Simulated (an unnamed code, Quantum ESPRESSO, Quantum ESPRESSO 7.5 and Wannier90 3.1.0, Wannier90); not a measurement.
## Ballistic channels from Wannier functions: straight Be chain, spacing 2.00 Å

How many channels does the wire offer, and does a small Wannier basis get them right? The wire: straight Be chain, spacing 2.00 Å.

Calculated with Quantum ESPRESSO 7.5 and Wannier90 3.1.0; plane-wave DFT, PBE, GBRV ultrasoft pseudopotentials (cross-check by the unnamed code with PAW datasets).

## Step 1: Set-up

The cell holds 1 atom: 1 Be. Its edges and angles: a = 8.000 Å, b = 8.000 Å, c = 2.000 Å, α = 90.0°, β = 90.0°, γ = 90.0°. Vacuum lies along a and b. The structure's axis is c.

## Step 2: SCF with pw.x

scf.in reads:

```
&control
  prefix = 'scf'
  outdir = './out'
  pseudo_dir = './pseudo'
  calculation = 'scf'
  tprnfor = .true.
/
&system
  ibrav = 0
  nat = 1
  ntyp = 1
  ecutwfc = 34
  ecutrho = 170
  occupations = 'smearing'
  smearing = 'mv'
  degauss = 0.005
/
&electrons
  conv_thr = 1e-07
  mixing_beta = 0.4
  electron_maxstep = 120
  mixing_mode = 'local-TF'
/
ATOMIC_SPECIES
  Be  9.0122  be_pbe_v1.4.uspp.F.UPF
CELL_PARAMETERS angstrom
  8.00000000000000 0.00000000000000 0.00000000000000
  0.00000000000000 8.00000000000000 0.00000000000000
  0.00000000000000 0.00000000000000 1.99950000000000
ATOMIC_POSITIONS crystal
  Be  0.000000000000 0.000000000000 0.000000000000
K_POINTS automatic
  1 1 36 0 0 0
```

Command:

```
$ OMP_NUM_THREADS=1 mpirun -n 2 pw.x -nk 2 -in scf.in > scf.out
```

Log:

```text
Program PWSCF v.7.5 starts
[citation notice left out]

     Parallel version (MPI & OpenMP), running on       2 processor cores
     Number of MPI processes:                 2
     Threads/MPI process:                     1

     MPI processes distributed on     1 nodes
[...]
Current dimensions of program PWSCF are:
     Max number of different atomic species (ntypx) = 10
     Max number of k-points (npk) =  40000
     Max angular momentum in pseudopotentials (lmaxx) =  4
     Message from routine setup:
     using ibrav=0 with symmetry is DISCOURAGED, use correct ibrav instead

     K-points division:     npool     =       2
     Subspace diagonalization in iterative solution of the eigenvalue problem:
     a serial algorithm will be used

     G-vector sticks info
     --------------------
     sticks:   dense  smooth     PW     G-vecs:    dense   smooth      PW
     Sum        3093    2469    797                32219    22963    4181

     Using Slab Decomposition

     bravais-lattice index     =            0
     lattice parameter (alat)  =      15.1178  a.u.
     unit-cell volume          =     863.5709 (a.u.)^3
     number of atoms/cell      =            1
     number of atomic types    =            1
     number of electrons       =         4.00
     number of Kohn-Sham states=            6
     kinetic-energy cutoff     =      34.0000  Ry
     charge density cutoff     =     170.0000  Ry
     scf convergence threshold =      1.0E-07
     mixing beta               =       0.4000
     number of iterations used =            8  local-TF  mixing
     Exchange-correlation=  SLA  PW   PBX  PBC
                           (   1   4   3   4   0   0   0)

     celldm(1)=  15.117809  celldm(2)=   0.000000  celldm(3)=   0.000000
     celldm(4)=   0.000000  celldm(5)=   0.000000  celldm(6)=   0.000000

     crystal axes: (cart. coord. in units of alat)
               a(1) = (   1.000000   0.000000   0.000000 )
               a(2) = (   0.000000   1.000000   0.000000 )
               a(3) = (   0.000000   0.000000   0.249938 )

     reciprocal axes: (cart. coord. in units 2 pi/alat)
               b(1) = (  1.000000  0.000000  0.000000 )
               b(2) = (  0.000000  1.000000  0.000000 )
               b(3) = (  0.000000  0.000000  4.001000 )

     PseudoPot. # 1 for Be read from file:
     ./pseudo/be_pbe_v1.4.uspp.F.UPF
     Pseudo is Ultrasoft, Zval =  4.0
     Generated by new atomic code, or converted to UPF format
     Using radial grid of  769 points,  6 beta functions with:
                l(1) =   0
                l(2) =   0
                l(3) =   0
                l(4) =   1
                l(5) =   1
                l(6) =   2
     Q(r) pseudized with 10 coefficients,  rinner =    1.000   1.000   1.000
                                                       1.000   1.000

     atomic species   valence    mass     pseudopotential
     Be                4.00     9.01220     Be( 1.00)

     16 Sym. Ops., with inversion, found

   Cartesian axes

     site n.     atom                  positions (alat units)
         1        Be     tau(   1) = (   0.0000000   0.0000000   0.0000000  )

     number of k points=    19  Marzari-Vanderbilt smearing, width (Ry)=  0.0050
                       cart. coord. in units 2pi/alat
        k(    1) = (   0.0000000   0.0000000   0.0000000), wk =   0.0555556
        k(    2) = (   0.0000000   0.0000000   0.1111389), wk =   0.1111111
        k(    3) = (   0.0000000   0.0000000   0.2222778), wk =   0.1111111
        k(    4) = (   0.0000000   0.0000000   0.3334167), wk =   0.1111111
        k(    5) = (   0.0000000   0.0000000   0.4445556), wk =   0.1111111
        k(    6) = (   0.0000000   0.0000000   0.5556945), wk =   0.1111111
        k(    7) = (   0.0000000   0.0000000   0.6668334), wk =   0.1111111
        k(    8) = (   0.0000000   0.0000000   0.7779723), wk =   0.1111111
        k(    9) = (   0.0000000   0.0000000   0.8891112), wk =   0.1111111
        k(   10) = (   0.0000000   0.0000000   1.0002501), wk =   0.1111111
[...]
k(   19) = (   0.0000000   0.0000000  -2.0005001), wk =   0.0555556

     Dense  grid:    32219 G-vectors     FFT dimensions: (  64,  64,  15)

     Smooth grid:    22963 G-vectors     FFT dimensions: (  60,  60,  15)

     Estimated max dynamical RAM per process >      52.11 MB

     Estimated total dynamical RAM >      96.36 MB

     Initial potential from superposition of free atoms

     starting charge       3.9998, renormalised to       4.0000

     negative rho (up, down):  1.367E-03 0.000E+00
     Starting wfcs are    5 randomized atomic wfcs +    1 random wfcs

     total cpu time spent up to now is        0.3 secs

     per-process dynamical memory:    21.5 Mb

     Self-consistent Calculation

     iteration #  1     ecut=    34.00 Ry     beta= 0.40
     Davidson diagonalization with overlap
     ethr =  1.00E-02,  avg # of iterations =  6.9

     negative rho (up, down):  1.585E-04 0.000E+00

     total cpu time spent up to now is        0.6 secs

     total energy              =     -28.08336516 Ry
     estimated scf accuracy    <       0.10000953 Ry

     iteration #  2     ecut=    34.00 Ry     beta= 0.40
[...]
total energy              =     -28.05772400 Ry
     estimated scf accuracy    <       0.05843222 Ry

     iteration #  3     ecut=    34.00 Ry     beta= 0.40
[...]
negative rho (up, down):  8.184E-05 0.000E+00

[...]
total energy              =     -28.06350360 Ry
     estimated scf accuracy    <       0.00492718 Ry

     iteration #  4     ecut=    34.00 Ry     beta= 0.40
[...]
negative rho (up, down):  1.731E-04 0.000E+00

[...]
total energy              =     -28.06167656 Ry
     estimated scf accuracy    <       0.00290787 Ry

     iteration #  5     ecut=    34.00 Ry     beta= 0.40
[...]
negative rho (up, down):  7.946E-04 0.000E+00

[...]
total energy              =     -28.06243109 Ry
     estimated scf accuracy    <       0.00028959 Ry

     iteration #  6     ecut=    34.00 Ry     beta= 0.40
[...]
negative rho (up, down):  1.782E-03 0.000E+00

[...]
total energy              =     -28.06231981 Ry
     estimated scf accuracy    <       0.00068928 Ry

     iteration #  7     ecut=    34.00 Ry     beta= 0.40
[...]
negative rho (up, down):  2.101E-03 0.000E+00

[...]
total energy              =     -28.06246028 Ry
     estimated scf accuracy    <       0.00001786 Ry

     iteration #  8     ecut=    34.00 Ry     beta= 0.40
[...]
negative rho (up, down):  1.950E-03 0.000E+00

[...]
total energy              =     -28.06245146 Ry
     estimated scf accuracy    <       0.00013226 Ry

     iteration #  9     ecut=    34.00 Ry     beta= 0.40
[...]
negative rho (up, down):  1.852E-03 0.000E+00

[...]
total energy              =     -28.06246373 Ry
     estimated scf accuracy    <       0.00000238 Ry

     iteration # 10     ecut=    34.00 Ry     beta= 0.40
[...]
negative rho (up, down):  1.906E-03 0.000E+00

[...]
total energy              =     -28.06246423 Ry
     estimated scf accuracy    <       0.00000017 Ry

     iteration # 11     ecut=    34.00 Ry     beta= 0.40
[...]
negative rho (up, down):  1.901E-03 0.000E+00

[...]
End of self-consistent calculation

          k = 0.0000 0.0000 0.0000 (  2931 PWs)   bands (ev):

  -102.3436  -6.5088  -2.3766  -2.3766  -0.0690   1.2996

          k = 0.0000 0.0000 0.1111 (  2931 PWs)   bands (ev):

  -102.3435  -6.4888  -2.3482  -2.3482  -0.0415   1.3287

          k = 0.0000 0.0000 0.2223 (  2915 PWs)   bands (ev):

  -102.3423  -6.4287  -2.2631  -2.2631   0.0410   1.4157

          k = 0.0000 0.0000 0.3334 (  2911 PWs)   bands (ev):

  -102.3411  -6.3293  -2.1213  -2.1213   0.1784   1.5609

          k = 0.0000 0.0000 0.4446 (  2911 PWs)   bands (ev):

  -102.3398  -6.1910  -1.9228  -1.9228   0.3704   1.7641

          k = 0.0000 0.0000 0.5557 (  2899 PWs)   bands (ev):

  -102.3377  -6.0150  -1.6680  -1.6680   0.6167   2.0254

[...]
the Fermi energy is    -2.4231 ev

!    total energy              =     -28.06246426 Ry
     estimated scf accuracy    <          3.1E-10 Ry
     smearing contrib. (-TS)   =      -0.00003081 Ry
     internal energy E=F+TS    =     -28.06243346 Ry

     The total energy is F=E-TS. E is the sum of the following terms:
     one-electron contribution =     -36.20754012 Ry
     hartree contribution      =      13.39598679 Ry
     xc contribution           =      -4.91279905 Ry
     ewald contribution        =      -0.33808108 Ry

     convergence has been achieved in  11 iterations

     Forces acting on atoms (cartesian axes, Ry/au):

     atom    1 type  1   force =     0.00000000    0.00000000    0.00000000

     Total force =     0.000000     Total SCF correction =     0.000000

[...]
=------------------------------------------------------------------------------=
   JOB DONE.
=------------------------------------------------------------------------------=
```

Run time: 3.8 s. Hardware: 2 MPI ranks of Arm Neoverse V2, shared host; peak memory 0.17 GiB; 7.5 s of CPU time.

Numbers from this step:

| Property | Result |
| --- | --- |
| free energy | -381.8093 eV |
| Fermi energy | -2.423 eV |

The run needed 11 iterations to bring the estimated error under 1e-07 Ry.

## Step 3: Full uniform mesh without symmetry

Wannier90 needs the states on a whole uniform mesh, listed point by point, without symmetry.

nscf.in reads:

```
&control
  prefix = 'nscf'
  outdir = './out'
  pseudo_dir = './pseudo'
  calculation = 'nscf'
/
&system
  ibrav = 0
  nat = 1
  ntyp = 1
  ecutwfc = 34
  ecutrho = 170
  occupations = 'smearing'
  smearing = 'mv'
  degauss = 0.005
  nosym = .true.
  noinv = .true.
  nbnd = 12
/
&electrons
  conv_thr = 1e-09
  mixing_beta = 0.4
  electron_maxstep = 120
  mixing_mode = 'local-TF'
  diago_full_acc = .true.
/
ATOMIC_SPECIES
  Be  9.0122  be_pbe_v1.4.uspp.F.UPF
CELL_PARAMETERS angstrom
  8.00000000000000 0.00000000000000 0.00000000000000
  0.00000000000000 8.00000000000000 0.00000000000000
  0.00000000000000 0.00000000000000 1.99950000000000
ATOMIC_POSITIONS crystal
  Be  0.000000000000 0.000000000000 0.000000000000
K_POINTS crystal
18
  0.0000000000 0.0000000000 0.0000000000 0.0555555556
  0.0000000000 0.0000000000 0.0555555556 0.0555555556
  0.0000000000 0.0000000000 0.1111111111 0.0555555556
  0.0000000000 0.0000000000 0.1666666667 0.0555555556
  0.0000000000 0.0000000000 0.2222222222 0.0555555556
  0.0000000000 0.0000000000 0.2777777778 0.0555555556
  0.0000000000 0.0000000000 0.3333333333 0.0555555556
  0.0000000000 0.0000000000 0.3888888889 0.0555555556
  0.0000000000 0.0000000000 0.4444444444 0.0555555556
  0.0000000000 0.0000000000 0.5000000000 0.0555555556
  0.0000000000 0.0000000000 0.5555555556 0.0555555556
  0.0000000000 0.0000000000 0.6111111111 0.0555555556
  0.0000000000 0.0000000000 0.6666666667 0.0555555556
  0.0000000000 0.0000000000 0.7222222222 0.0555555556
  0.0000000000 0.0000000000 0.7777777778 0.0555555556
  0.0000000000 0.0000000000 0.8333333333 0.0555555556
  0.0000000000 0.0000000000 0.8888888889 0.0555555556
  0.0000000000 0.0000000000 0.9444444444 0.0555555556
```

Command:

```
$ cp -r out/scf.save out/nscf.save
$ cp out/scf.xml out/nscf.xml
$ OMP_NUM_THREADS=1 mpirun -n 2 pw.x -nk 1 -in nscf.in > nscf.out
```

Log:

```text
[banner, memory and clock lines left out]
Program PWSCF v.7.5 starts
[citation notice left out]

[...]
bravais-lattice index     =            0
     lattice parameter (alat)  =      15.1178  a.u.
     unit-cell volume          =     863.5709 (a.u.)^3
     number of atoms/cell      =            1
     number of atomic types    =            1
     number of electrons       =         4.00
     number of Kohn-Sham states=           12
     kinetic-energy cutoff     =      34.0000  Ry
     charge density cutoff     =     170.0000  Ry
     Exchange-correlation=  SLA  PW   PBX  PBC
                           (   1   4   3   4   0   0   0)

[...]
PseudoPot. # 1 for Be read from file:
     ./pseudo/be_pbe_v1.4.uspp.F.UPF
     Pseudo is Ultrasoft, Zval =  4.0
     Generated by new atomic code, or converted to UPF format
     Using radial grid of  769 points,  6 beta functions with:
                l(1) =   0
                l(2) =   0
                l(3) =   0
                l(4) =   1
                l(5) =   1
                l(6) =   2
     Q(r) pseudized with 10 coefficients,  rinner =    1.000   1.000   1.000
                                                       1.000   1.000

     atomic species   valence    mass     pseudopotential
     Be                4.00     9.01220     Be( 1.00)

     No symmetry found

[...]
number of k points=    18  Marzari-Vanderbilt smearing, width (Ry)=  0.0050
[...]
Dense  grid:    32219 G-vectors     FFT dimensions: (  64,  64,  15)

     Smooth grid:    22963 G-vectors     FFT dimensions: (  60,  60,  15)

     The potential is recalculated from file :
     ./out/nscf.save/charge-density

     negative rho (up, down):  1.901E-03 0.000E+00
     Starting wfcs are    5 randomized atomic wfcs +    7 random wfcs

     Band Structure Calculation
     Davidson diagonalization with overlap
     c_bands:  1 eigenvalues not converged

     ethr =  2.50E-11,  avg # of iterations = 47.7

     End of band structure calculation

          k = 0.0000 0.0000 0.0000 (  2931 PWs)   bands (ev):

  -102.3436  -6.5087  -2.3766  -2.3766  -0.0691   1.2992   2.5981   2.5981
     2.9487   3.1397   5.4251   5.4251

          k = 0.0000 0.0000 0.2223 (  2915 PWs)   bands (ev):

  -102.3423  -6.4287  -2.2630  -2.2630   0.0410   1.4153   2.7134   2.7134
     3.0648   3.2479   5.5390   5.5390

[...]
the Fermi energy is    -2.4121 ev
     (compare with:    -2.4231 eV, computed in scf)

[...]
```

It took 4.2 s on 2 MPI ranks; peak memory 0.1 GiB.

Numbers from this step:

```
Fermi energy : -2.412 eV
```

[end of part 1 of 5]

[Logs are printed without paths, hosts, clocks, repeated set-up lines and the standing remarks that a program may print on its own settings, such as how far it seeks lower states.]

[Hosts, paths, dates, database ids (printed as entryN), source tags and the programs' standing remarks are cut or masked in the printed files.]

[Maps of the electrostatic potential energy from the unnamed code leave out the sawtooth potential of an applied field or a dipole correction, so their vacuum need not be flat; planar profiles and work functions include it.]
